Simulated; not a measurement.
**HfAgAu in the AlB2 type: electron–phonon coupling and resistivity**

How good a conductor is HfAgAu in the AlB2 type when only phonons scatter, and how much computing does the answer need?

Calculated with an electronic-structure code; DFT PBE, scalar-relativistic, plane waves, PAW; PAW set soft_1.

This is a report of a sequence of runs, with most program output left out.

The structure was built from a prototype and need not be the compound's stable phase.

## Step 1: Starting point

Symmetry: P-6m2, No. 187, hexagonal system. Conventional cell: a = 3.961 Å, b = 3.961 Å, c = 4.160 Å, α = 90.00°, β = 90.00°, γ = 120.00°. Nearest to Hf lie 6 Au at 3.09 Å and 6 Ag at 3.09 Å. Nearest to Ag lie 3 Au at 2.29 Å and 6 Hf at 3.09 Å. Nearest to Au lie 3 Ag at 2.29 Å and 6 Hf at 3.09 Å. Farther neighbours are not listed.

## Step 2: Rough relaxation

The start is far from rest, so a relaxation with loose thresholds does the first part.

Input file input.yaml:

```yaml
crystal:
  lattice:
    - [3.96146, 0.0, 0.0]
    - [-1.98073, 3.43072, 0.0]
    - [0.0, 0.0, 4.15953]
  atoms:
    - { symbol: Hf, position: [0.0, 0.0, 0.0] }
    - { symbol: Ag, position: [0.33333333, 0.66666667, 0.5] }
    - { symbol: Au, position: [0.66666667, 0.33333333, 0.5] }
kpoints:
  mp_grid: { grid: [6, 6, 6] }
hamiltonian:
  xc: pbe
  pseudopotentials: { kind: paw, paw: { folder: soft_1 } }
scf:
  occupations: { method: gaussian, width: 0.1 }
output:
  forces: true
  stress: true
  eigenvalues: true
relax:
  adjacent_minimum: "off"
  f_tol: 0.05
  max_steps: 80
  cell: { stress_tol: 0.5 }
```

Started as:

```sh
> dft run input.yaml --threads 4 --pin off --max-ram 12288MiB --backend cpu --events-out ev --progress --plain --runs-dir out
```

Elapsed: 25 s, on 4 threads of Arm Neoverse V2, shared host; peak memory 0.4 GiB; 93 s of CPU time.

The steps of the relaxation:

| step | energy less that of the first step (eV) | largest force component (eV/Å) | pressure (GPa) | volume (Å³) |
| --- | --- | --- | --- | --- |
| 1 | 0.0000 | 0.0000 | 35.61 | 56.53 |
| 2 | -1.5006 | 0.0000 | 12.43 | 61.35 |
| 3 | -2.2749 | 0.0000 | 5.28 | 61.89 |
| 4 | -2.8215 | 0.0000 | 1.81 | 61.30 |
| 5 | -3.2309 | 0.0000 | 0.49 | 59.96 |
| 6 | -3.5518 | 0.0000 | 0.86 | 58.16 |
| 7 | -3.7747 | 0.0000 | 1.12 | 56.35 |
| 8 | -3.8455 | 0.0000 | 2.57 | 54.60 |
| 9 | -3.8561 | 0.0000 | -1.30 | 56.25 |
| 10 | -3.8597 | 0.0000 | -0.03 | 55.69 |
| 11* | -3.9053 | 0.0000 | 1.42 | 55.69 |
| 12 | -3.9104 | 0.0000 | 0.14 | 56.17 |
| 13* | -3.9107 | 0.0000 | 0.14 | 56.17 |

Relaxation steps marked * repeat the geometry before them on a plane-wave basis chosen anew for their cell, so energy and pressure can jump there.

Forces are held to the 12 operations that the run works with; a distortion that breaks them can't arise in this run.

| cell as run | before | after | change |
| --- | --- | --- | --- |
| a (Å) | 3.961 | 4.698 | +18.6 % |
| b (Å) | 3.961 | 4.698 | +18.6 % |
| c (Å) | 4.160 | 2.938 | -29.4 % |
| volume (Å³/atom) | 18.84 | 18.72 | -0.6 % |

Final coordinates:

```xyz
3
Lattice="4.6983 0.0000 0.0000 -2.3492 4.0689 0.0000 0.0000 0.0000 2.9382" Properties=species:S:1:pos:R:3 pbc="T T T"
Hf    0.0000    0.0000    0.0000
Ag    0.0000    2.7126    1.4691
Au    2.3492    1.3563    1.4691
```

This step gave:

```
pressure          : 0.1355 GPa
volume per atom   : 18.72 Å³/atom
metallic on mesh  : yes
gap on the k-mesh : 0 eV
```

The largest force is now zero by symmetry and the largest stress component 0.24 GPa.

## Step 3: Relaxing cell and atoms

Lattice constant and positions set the bands and the force constants, so the cell is relaxed first.

input.yaml, the sections that differ from step 2:

```yaml
crystal:
  lattice:
    - [4.6983253256, 0.0, 0.0]
    - [-2.3491626628, 4.0688690873, 0.0]
    - [0.0, 0.0, 2.9382183018]
  atoms:
    - { symbol: Hf, position: [0.0, 0.0, 0.0] }
    - { symbol: Ag, position: [0.3333333333, 0.6666666667, 0.5] }
    - { symbol: Au, position: [0.6666666667, 0.3333333333, 0.5] }
kpoints:
  mp_grid: { grid: [9, 9, 10] }
relax:
  adjacent_minimum: "off"
  f_tol: 0.005
  max_steps: 80
  cell: { stress_tol: 0.05 }
# hamiltonian, scf, output: as in step 2
```

Run time: 23 s. Hardware: 4 threads; peak memory 0.47 GiB; 87 s of CPU time.

Step by step:

| step | energy less that of the first step (eV) | largest force component (eV/Å) | pressure (GPa) | volume (Å³) |
| --- | --- | --- | --- | --- |
| 1 | 0.0000 | 0.0000 | -0.04 | 56.17 |
| 2 | -0.0049 | 0.0000 | 0.31 | 55.84 |
| 3 | -0.0062 | 0.0000 | -0.27 | 56.13 |
| 4 | -0.0063 | 0.0000 | 0.19 | 55.94 |
| 5 | -0.0064 | 0.0000 | 0.00 | 56.02 |
| 6 | -0.0063 | 0.0000 | 0.00 | 56.02 |

The log counts 1 steps on a newly chosen plane-wave basis, not all of them marked here; energy and pressure can jump at such steps.

| conventional cell, symmetrised | before | after | change |
| --- | --- | --- | --- |
| a (Å) | 4.698 | 4.724 | +0.6 % |
| b (Å) | 4.698 | 4.724 | +0.6 % |
| c (Å) | 2.938 | 2.898 | -1.4 % |
| volume (Å³/atom) | 18.72 | 18.67 | -0.3 % |

The relaxed structure:

```cif
data_structure
_symmetry_space_group_name_H-M 'P 1'
_symmetry_Int_Tables_number 1
_cell_length_a 4.7243
_cell_length_b 4.7243
_cell_length_c 2.8982
_cell_angle_alpha 90.000
_cell_angle_beta 90.000
_cell_angle_gamma 120.000
_cell_volume 56.02
loop_
_atom_site_label
_atom_site_type_symbol
_atom_site_fract_x
_atom_site_fract_y
_atom_site_fract_z
_atom_site_occupancy
Hf1 Hf 0.00000 0.00000 0.00000 1
Ag2 Ag 0.33333 0.66667 0.50000 1
Au3 Au 0.66667 0.33333 0.50000 1
```

This step gave:

```
pressure        : -0.001302 GPa
volume per atom : 18.67 Å³/atom
```

The largest force is now zero by symmetry and the largest stress component 0.0019 GPa.

## Step 4: Relaxing tightly for phonons

No force is left; the cell is relaxed once more with another smearing and tight thresholds.

input.yaml, the sections that differ from step 3:

```yaml
crystal:
  lattice:
    - [4.7242605372, 0.0, 0.0]
    - [-2.3621302686, 4.0913296393, 0.0]
    - [0.0, 0.0, 2.8981962493]
  atoms:
    - { symbol: Hf, position: [0.0, 0.0, 0.0] }
    - { symbol: Ag, position: [0.3333333333, 0.6666666667, 0.5] }
    - { symbol: Au, position: [0.6666666667, 0.3333333333, 0.5] }
kpoints:
  mp_grid: { grid: [6, 6, 10] }
scf:
  occupations: { method: methfessel_paxton, width: 0.2 }
relax:
  adjacent_minimum: "off"
  f_tol: 0.001
  max_steps: 60
  cell: { stress_tol: 0.01 }
# hamiltonian, output: as in step 3
```

Run time: 12 s. Hardware: 4 threads; peak memory 0.41 GiB; 46 s of CPU time.

Little changed from the start: no atom moved by 0.005 Å and no cell edge by 0.1 %.

Numbers from this step:

```yaml
pressure: 2.32e-4 GPa
volume_per_atom: 18.66 Å³/atom
```

The largest force is now zero by symmetry and the largest stress component 5.4e-4 GPa, small enough for phonons.

## Step 5: Phonons: q 2×2×2, k 4×4×6

Before any scattering is computed, the phonons show whether the structure is a minimum.

Input file input.yaml:

```yaml
crystal:
  lattice:
    - [4.7216062987, 0.0, 0.0]
    - [-2.3608031493, 4.0890310013, 0.0]
    - [0.0, 0.0, 2.899868987]
  atoms:
    - { symbol: Hf, position: [0.0, 0.0, 0.0] }
    - { symbol: Ag, position: [0.3333333333, 0.6666666667, 0.5] }
    - { symbol: Au, position: [0.6666666667, 0.3333333333, 0.5] }
kpoints:
  mp_grid: { grid: [4, 4, 6] }
hamiltonian:
  xc: pbe
  pseudopotentials: { kind: paw, paw: { folder: soft_1 } }
scf:
  occupations: { method: methfessel_paxton, width: 0.2 }
output:
  eigenvalues: true
phonons:
  method: dfpt
  qmesh: [2, 2, 2]
  temperatures: { t_max: 1000, t_step: 50 }
  qpath:
    path:
      - [[0.0, 0.0, 0.0], [0.5, 0.0, 0.0], [0.33333333, 0.33333333, 0.0], [0.0, 0.0, 0.0], [0.0, 0.0, 0.5], [0.5, 0.0, 0.5], [0.33333333, 0.33333333, 0.5], [0.0, 0.0, 0.5]]
      - [[0.5, 0.0, 0.5], [0.5, 0.0, 0.0]]
      - [[0.33333333, 0.33333333, 0.5], [0.33333333, 0.33333333, 0.0]]
    npoints: 10
```

Wall time 45 s (4 threads); peak memory 0.54 GiB.

Numbers from this step:

```yaml
share_of_imaginary_modes_in_the_plain_interpolation_between_solved_wavevectors: 0.0519
highest_frequency_solved_or_plainly_interpolated: 186 cm⁻¹
```

Solved on the 2×2×2 mesh alone; all other wavevectors are interpolated. The phonon branches at the labelled points (cm⁻¹):

| point | branch 1 | branch 2 | branch 3 | branch 4 | branch 5 | branch 6 | branch 7 | branch 8 | branch 9 |
| --- | --- | --- | --- | --- | --- | --- | --- | --- | --- |
| Γ | 0 | 0 | 0 | 53 | 85 | 91 | 91 | 175 | 175 |
| halfway | 22 | 37 | 50 | 66 | 80 | 87 | 87 | 171 | 179 |
| M | 35 | 50 | 56 | 71 | 73 | 81 | 107 | 164 | 183 |
| halfway | 36 | 52 | 55 | 68 | 74 | 79 | 112 | 163 | 183 |
| K | 38 | 55 | 56 | 64 | 73 | 78 | 118 | 161 | 184 |
| halfway | 26 | 40 | 50 | 73 | 78 | 85 | 89 | 170 | 180 |
| Γ | 0 | 0 | 0 | 53 | 85 | 91 | 91 | 175 | 175 |
| halfway | -50 | -50 | 69 | 69 | 86 | 96 | 115 | 174 | 174 |
| A | -88 | -88 | 61 | 61 | 119 | 126 | 140 | 173 | 173 |
| halfway | -58 | -55 | 54 | 81 | 123 | 143 | 151 | 169 | 174 |
| L | 32 | 36 | 47 | 102 | 127 | 146 | 157 | 175 | 177 |
| halfway | 39 | 41 | 49 | 104 | 128 | 146 | 155 | 172 | 183 |
| H | 46 | 47 | 51 | 106 | 129 | 146 | 152 | 172 | 186 |
| halfway | -47 | -44 | 54 | 86 | 124 | 143 | 156 | 167 | 176 |
| A | -88 | -88 | 61 | 61 | 119 | 126 | 140 | 173 | 173 |
| jump to L | 32 | 36 | 47 | 102 | 127 | 146 | 157 | 175 | 177 |
| halfway | 47 | 51 | 62 | 95 | 103 | 115 | 131 | 163 | 179 |
| M | 35 | 50 | 56 | 71 | 73 | 81 | 107 | 164 | 183 |
| jump to H | 46 | 47 | 51 | 106 | 129 | 146 | 152 | 172 | 186 |
| halfway | 53 | 55 | 58 | 99 | 109 | 117 | 134 | 157 | 182 |
| K | 38 | 55 | 56 | 64 | 73 | 78 | 118 | 161 | 184 |

Lowest modes at the softest wavevector of the mesh. Modes at q = (0.000, 0.000, 0.500), with each element's share of the kinetic energy (negative means imaginary):

| mode | frequency (cm⁻¹) | Hf % | Ag % | Au % |
| --- | --- | --- | --- | --- |
| 1 | -87.5 | 100 | 0 | 0 |
| 2 | -87.5 | 100 | 0 | 0 |
| 3 | 60.7 | 0 | 28 | 72 |
| 4 | 60.7 | 0 | 28 | 72 |
| 5 | 119.2 | 0 | 5 | 95 |
| 6 | 126.0 | 100 | 0 | 0 |

Displacements in mode 2 (-87.5 cm⁻¹), the largest set to 1, in the home cell:
```
Hf1 0.00 1.00 0.00
Ag2 0.00 0.00 0.00
Au3 0.00 0.00 0.00
```

Displacements in mode 6 (126.0 cm⁻¹), the largest set to 1, in the home cell:
```
Hf1 0.00 0.00 1.00
Ag2 0.00 0.00 0.00
Au3 0.00 0.00 0.00
```

Among the solved wavevectors the lowest mode, translations apart, is -87.5 cm⁻¹, imaginary.

## Step 6: Phonons: q 3×3×2, k 6×6×8

An imaginary mode on so few k-points may come from the sampling, so the phonons are repeated with another q and k mesh.

input.yaml: that of step 5 with these lines changed.

```diff
@@ -10,3 +10,3 @@
 kpoints:
-  mp_grid: { grid: [4, 4, 6] }
+  mp_grid: { grid: [6, 6, 8] }
 hamiltonian:
@@ -20,3 +20,3 @@
   method: dfpt
-  qmesh: [2, 2, 2]
+  qmesh: [3, 3, 2]
   temperatures: { t_max: 1000, t_step: 50 }
```

The job ended after 3 min (4 threads; peak memory 0.89 GiB).

Numbers from this step:

```
zero point energy                                                              : 0.05978 eV/cell
share of imaginary modes in the plain interpolation between solved wavevectors : 0
highest frequency, solved or plainly interpolated                              : 184.9 cm⁻¹
Debye temperature (second moment)                                              : 216 K
```

Solved on the 3×3×2 mesh alone; all other wavevectors are interpolated. The phonon branches at the labelled points (cm⁻¹):

| point | branch 1 | branch 2 | branch 3 | branch 4 | branch 5 | branch 6 | branch 7 | branch 8 | branch 9 |
| --- | --- | --- | --- | --- | --- | --- | --- | --- | --- |
| Γ | 0 | 0 | 0 | 47 | 84 | 108 | 108 | 176 | 176 |
| halfway | 25 | 37 | 48 | 72 | 80 | 98 | 99 | 172 | 180 |
| M | 38 | 54 | 61 | 73 | 81 | 86 | 108 | 164 | 184 |
| halfway | 40 | 55 | 57 | 72 | 79 | 84 | 114 | 163 | 184 |
| K | 42 | 56 | 58 | 71 | 77 | 81 | 120 | 161 | 185 |
| halfway | 29 | 40 | 48 | 78 | 82 | 95 | 97 | 170 | 181 |
| Γ | 0 | 0 | 0 | 47 | 84 | 108 | 108 | 176 | 176 |
| halfway | 33 | 33 | 87 | 96 | 96 | 97 | 118 | 173 | 173 |
| A | 64 | 64 | 70 | 70 | 118 | 139 | 139 | 170 | 170 |
| halfway | 57 | 59 | 79 | 82 | 121 | 145 | 159 | 169 | 173 |
| L | 55 | 60 | 93 | 102 | 124 | 146 | 157 | 176 | 176 |
| halfway | 57 | 71 | 93 | 105 | 125 | 145 | 155 | 167 | 182 |
| H | 59 | 85 | 88 | 109 | 127 | 144 | 153 | 162 | 184 |
| halfway | 59 | 59 | 82 | 86 | 122 | 145 | 161 | 166 | 176 |
| A | 64 | 64 | 70 | 70 | 118 | 139 | 139 | 170 | 170 |
| jump to L | 55 | 60 | 93 | 102 | 124 | 146 | 157 | 176 | 176 |
| halfway | 58 | 66 | 87 | 94 | 104 | 116 | 131 | 163 | 180 |
| M | 38 | 54 | 61 | 73 | 81 | 86 | 108 | 164 | 184 |
| jump to H | 59 | 85 | 88 | 109 | 127 | 144 | 153 | 162 | 184 |
| halfway | 57 | 76 | 78 | 100 | 109 | 119 | 127 | 158 | 183 |
| K | 42 | 56 | 58 | 71 | 77 | 81 | 120 | 161 | 185 |

Lowest modes at the softest wavevector of the mesh. Modes at q = (-0.333, 0.333, 0.000), with each element's share of the kinetic energy:

| mode | frequency (cm⁻¹) | Hf % | Ag % | Au % |
| --- | --- | --- | --- | --- |
| 1 | 32.1 | 19 | 11 | 70 |
| 2 | 47.6 | 25 | 26 | 49 |
| 3 | 49.3 | 14 | 61 | 25 |
| 4 | 77.1 | 67 | 28 | 5 |
| 5 | 87.4 | 91 | 3 | 6 |
| 6 | 91.7 | 70 | 7 | 22 |

Displacements in mode 1 (32.1 cm⁻¹), the largest set to 1, in the home cell (x, y, z of the real part, then of the imaginary part):
```
Hf1  0.00  0.00  0.54  0.00  0.00  0.13
Ag2  0.00  0.00  0.42  0.00  0.00  0.32
Au3  0.00  0.00  0.98  0.00  0.00 -0.21
```

Displacements in mode 5 (87.4 cm⁻¹), the largest set to 1, in the home cell (x, y, z of the real part, then of the imaginary part):
```
Hf1  1.00 -0.58  0.00  0.01  0.00  0.00
Ag2  0.11 -0.06  0.00  0.20 -0.12  0.00
Au3  0.21 -0.12  0.00 -0.14  0.08  0.00
```

Among the solved wavevectors the lowest mode, translations apart, is 32.1 cm⁻¹, so these are real on this k mesh.

## Step 7: Resistivity: q 3×3×2, k 6×6×8, scattering 8×8×12

Phonons, couplings and the Boltzmann equation in one run.

input.yaml: that of step 6 with these lines changed.

```diff
@@ -28 +28,5 @@
     npoints: 10
+  electrical_resistivity:
+    mesh: [8, 8, 12]
+    temperatures: [20.0, 50.0, 77.0, 100.0, 150.0, 200.0, 300.0, 400.0, 600.0, 800.0]
+  superconductivity: { mesh: [8, 8, 12] }
```

The job ended after 4.3 min (4 threads; peak memory 0.9 GiB).

Numbers from this step:

```yaml
resistivity_at_300_k: 25.04 μΩ cm, mean of the axes
coupling_constant_lambda: 0.4652
density_of_states_at_the_fermi_level: 0.7694 states/eV a spin and cell
log_mean_phonon_energy_omega_log: 9.549 meV
transport_coupling_constant_lambda_tr: 0.4979, 0.4979, 0.5803 (xx, yy, zz)
drude_plasma_energy: 4.52, 4.52, 6.212 eV (xx, yy, zz)
resistivity_times_mean_free_path: 15.71, 15.71, 7.98 × 10⁻¹⁶ Ω m² (xx, yy, zz)
second_moment_phonon_energy_omega: 10.95 meV
```

The Eliashberg function α²F by phonon energy; read off at these points:

| phonon energy (meV) | α²F | α²F tr |
| --- | --- | --- |
| 0.50 | 0 | 0 |
| 1.00 | 1.1e-4 | 8.9e-6 |
| 1.50 | 4.8e-4 | 1.9e-4 |
| 2.00 | 0.00127 | 4.7e-4 |
| 2.50 | 0.00239 | 0.00114 |
| 3.00 | 0.00419 | 0.00226 |
| 3.50 | 0.00647 | 0.00417 |
| 4.00 | 0.00998 | 0.00759 |
| 4.50 | 0.0171 | 0.0148 |
| 5.00 | 0.0293 | 0.0272 |
| 5.50 | 0.0408 | 0.0402 |
| 6.00 | 0.0600 | 0.0616 |
| 6.50 | 0.0964 | 0.103 |
| 7.00 | 0.378 | 0.403 |
| 7.06 | 0.463 | 0.492 |
| 7.42 | 0.512 | 0.619 |
| 7.50 | 0.461 | 0.567 |
| 8.00 | 0.293 | 0.412 |
| 8.50 | 0.129 | 0.173 |
| 9.00 | 0.106 | 0.127 |
| 9.50 | 0.148 | 0.165 |
| 10.00 | 0.191 | 0.199 |
| 10.50 | 0.352 | 0.369 |
| 10.82 | 0.488 | 0.553 |
| 11.00 | 0.412 | 0.457 |
| 11.50 | 0.174 | 0.183 |
| 12.00 | 0.134 | 0.133 |
| 12.50 | 0.138 | 0.129 |
| 13.00 | 0.161 | 0.137 |
| 13.50 | 0.107 | 0.113 |
| 14.00 | 0.0836 | 0.0913 |
| 14.50 | 0.0850 | 0.0961 |
| 15.00 | 0.0950 | 0.114 |
| 15.50 | 0.0962 | 0.120 |
| 16.00 | 0.0968 | 0.125 |
| 16.50 | 0.0968 | 0.126 |
| 17.00 | 0.0928 | 0.120 |
| 17.50 | 0.0964 | 0.120 |
| 18.00 | 0.0865 | 0.112 |
| 18.50 | 0.0768 | 0.116 |
| 19.00 | 0.0531 | 0.0778 |
| 19.50 | 0.0454 | 0.0571 |
| 20.00 | 0.0268 | 0.0285 |
| 20.50 | 0.0517 | 0.0646 |
| 21.00 | 0.0554 | 0.0580 |
| 21.50 | 0.0448 | 0.0384 |
| 22.00 | 0.0608 | 0.0558 |
| 22.50 | 0.0693 | 0.0633 |

Resistivity, by row:

| T (K) | ρ_xx (μΩ cm) | ρ_yy | ρ_zz | ρ by Ziman's lowest order, mean | ρ by relaxation times, mean | within 2 % of the coarser mesh |
| --- | --- | --- | --- | --- | --- | --- |
| 20 | 0.221 | 0.221 | 0.08766 | 0.2861 | 0.1849 | no |
| 50 | 2.943 | 2.943 | 1.417 | 2.788 | 2.358 | no |
| 77 | 5.915 | 5.915 | 3.116 | 5.418 | 4.797 | no |
| 100 | 8.381 | 8.381 | 4.555 | 7.629 | 6.833 | no |
| 150 | 13.62 | 13.62 | 7.579 | 12.37 | 11.16 | no |
| 200 | 18.84 | 18.84 | 10.55 | 17.1 | 15.45 | no |
| 300 | 29.31 | 29.31 | 16.5 | 26.67 | 24.08 | no |
| 400 | 39.72 | 39.72 | 22.43 | 36.27 | 32.66 | no |
| 600 | 60.31 | 60.31 | 34.16 | 55.5 | 49.61 | no |
| 800 | 80.74 | 80.74 | 45.68 | 74.87 | 66.37 | no |

Some states were left unconverged by the eigensolver. By its own test the run is not converged in the mesh. λ = 0.465 and 25.0 μΩ cm at 300 K. The run's own test puts 37 % between its two finest meshes on the component of the resistivity at 300 K that moves most, so it is not converged. By the run's own test λ moves by 25 % between its two finest scattering meshes.

## Step 8: Resistivity: scattering mesh 12×12×20

The next rung changes the scattering mesh, which samples the Fermi surface.

input.yaml: that of step 7 with these lines changed.

```diff
@@ -29,4 +29,4 @@
   electrical_resistivity:
-    mesh: [8, 8, 12]
+    mesh: [12, 12, 20]
     temperatures: [20.0, 50.0, 77.0, 100.0, 150.0, 200.0, 300.0, 400.0, 600.0, 800.0]
-  superconductivity: { mesh: [8, 8, 12] }
+  superconductivity: { mesh: [12, 12, 20] }
```

The job ended after 5.1 min (4 threads; peak memory 1.2 GiB; 20 min of CPU time).

Numbers from this step:

```yaml
resistivity_at_300_k: 25 μΩ cm, mean of the axes
coupling_constant_lambda: 0.4782
density_of_states_at_the_fermi_level: 0.7987 states/eV a spin and cell
log_mean_phonon_energy_omega_log: 9.513 meV
transport_coupling_constant_lambda_tr: 0.5199, 0.5199, 0.5951 (xx, yy, zz)
drude_plasma_energy: 4.553, 4.553, 6.146 eV (xx, yy, zz)
resistivity_times_mean_free_path: 15.05, 15.05, 7.945 × 10⁻¹⁶ Ω m² (xx, yy, zz)
```

The Eliashberg function α²F has structure finer than the step of the table below, so its rows give means over 1 meV, whole bins alone (the curve runs from 0.09 to 22.8 meV). Peaks (meV: height): α²F 7.3: 0.544, 10.8: 0.508; α²F tr 7.3: 0.623, 10.8: 0.597.

Eliashberg function α²F against phonon energy; means over each step:

| phonon energy (meV) | α²F | α²F tr |
| --- | --- | --- |
| 1 | 2.7e-4 | 5.0e-5 |
| 2 | 0.00198 | 7.3e-4 |
| 3 | 0.00556 | 0.00302 |
| 4 | 0.0115 | 0.00969 |
| 5 | 0.0292 | 0.0284 |
| 6 | 0.0662 | 0.0685 |
| 7 | 0.333 | 0.379 |
| 8 | 0.279 | 0.382 |
| 9 | 0.126 | 0.152 |
| 10 | 0.212 | 0.224 |
| 11 | 0.383 | 0.435 |
| 12 | 0.135 | 0.140 |
| 13 | 0.122 | 0.116 |
| 14 | 0.117 | 0.121 |
| 15 | 0.114 | 0.132 |
| 16 | 0.112 | 0.144 |
| 17 | 0.0980 | 0.125 |
| 18 | 0.0798 | 0.100 |
| 19 | 0.0459 | 0.0555 |
| 20 | 0.0425 | 0.0497 |
| 21 | 0.0519 | 0.0580 |
| 22 | 0.0609 | 0.0574 |

Some states were left unconverged by the eigensolver. By its own test the run is not converged in the mesh. λ = 0.478 and 25 μΩ cm at 300 K, against 0.465 and 25.0 in the run with q 3×3×2, k 6×6×8, scattering 8×8×12 (+2.8 % and -0.2 %).

(Part 1 of 2 ends here.)

[Logs are printed without paths, hosts, clocks, repeated set-up lines and the standing remarks that a program may print on its own settings, such as how far it seeks lower states.]

[Hosts, paths, dates, database ids (printed as entryN), source tags and the programs' standing remarks are cut or masked in the printed files.]
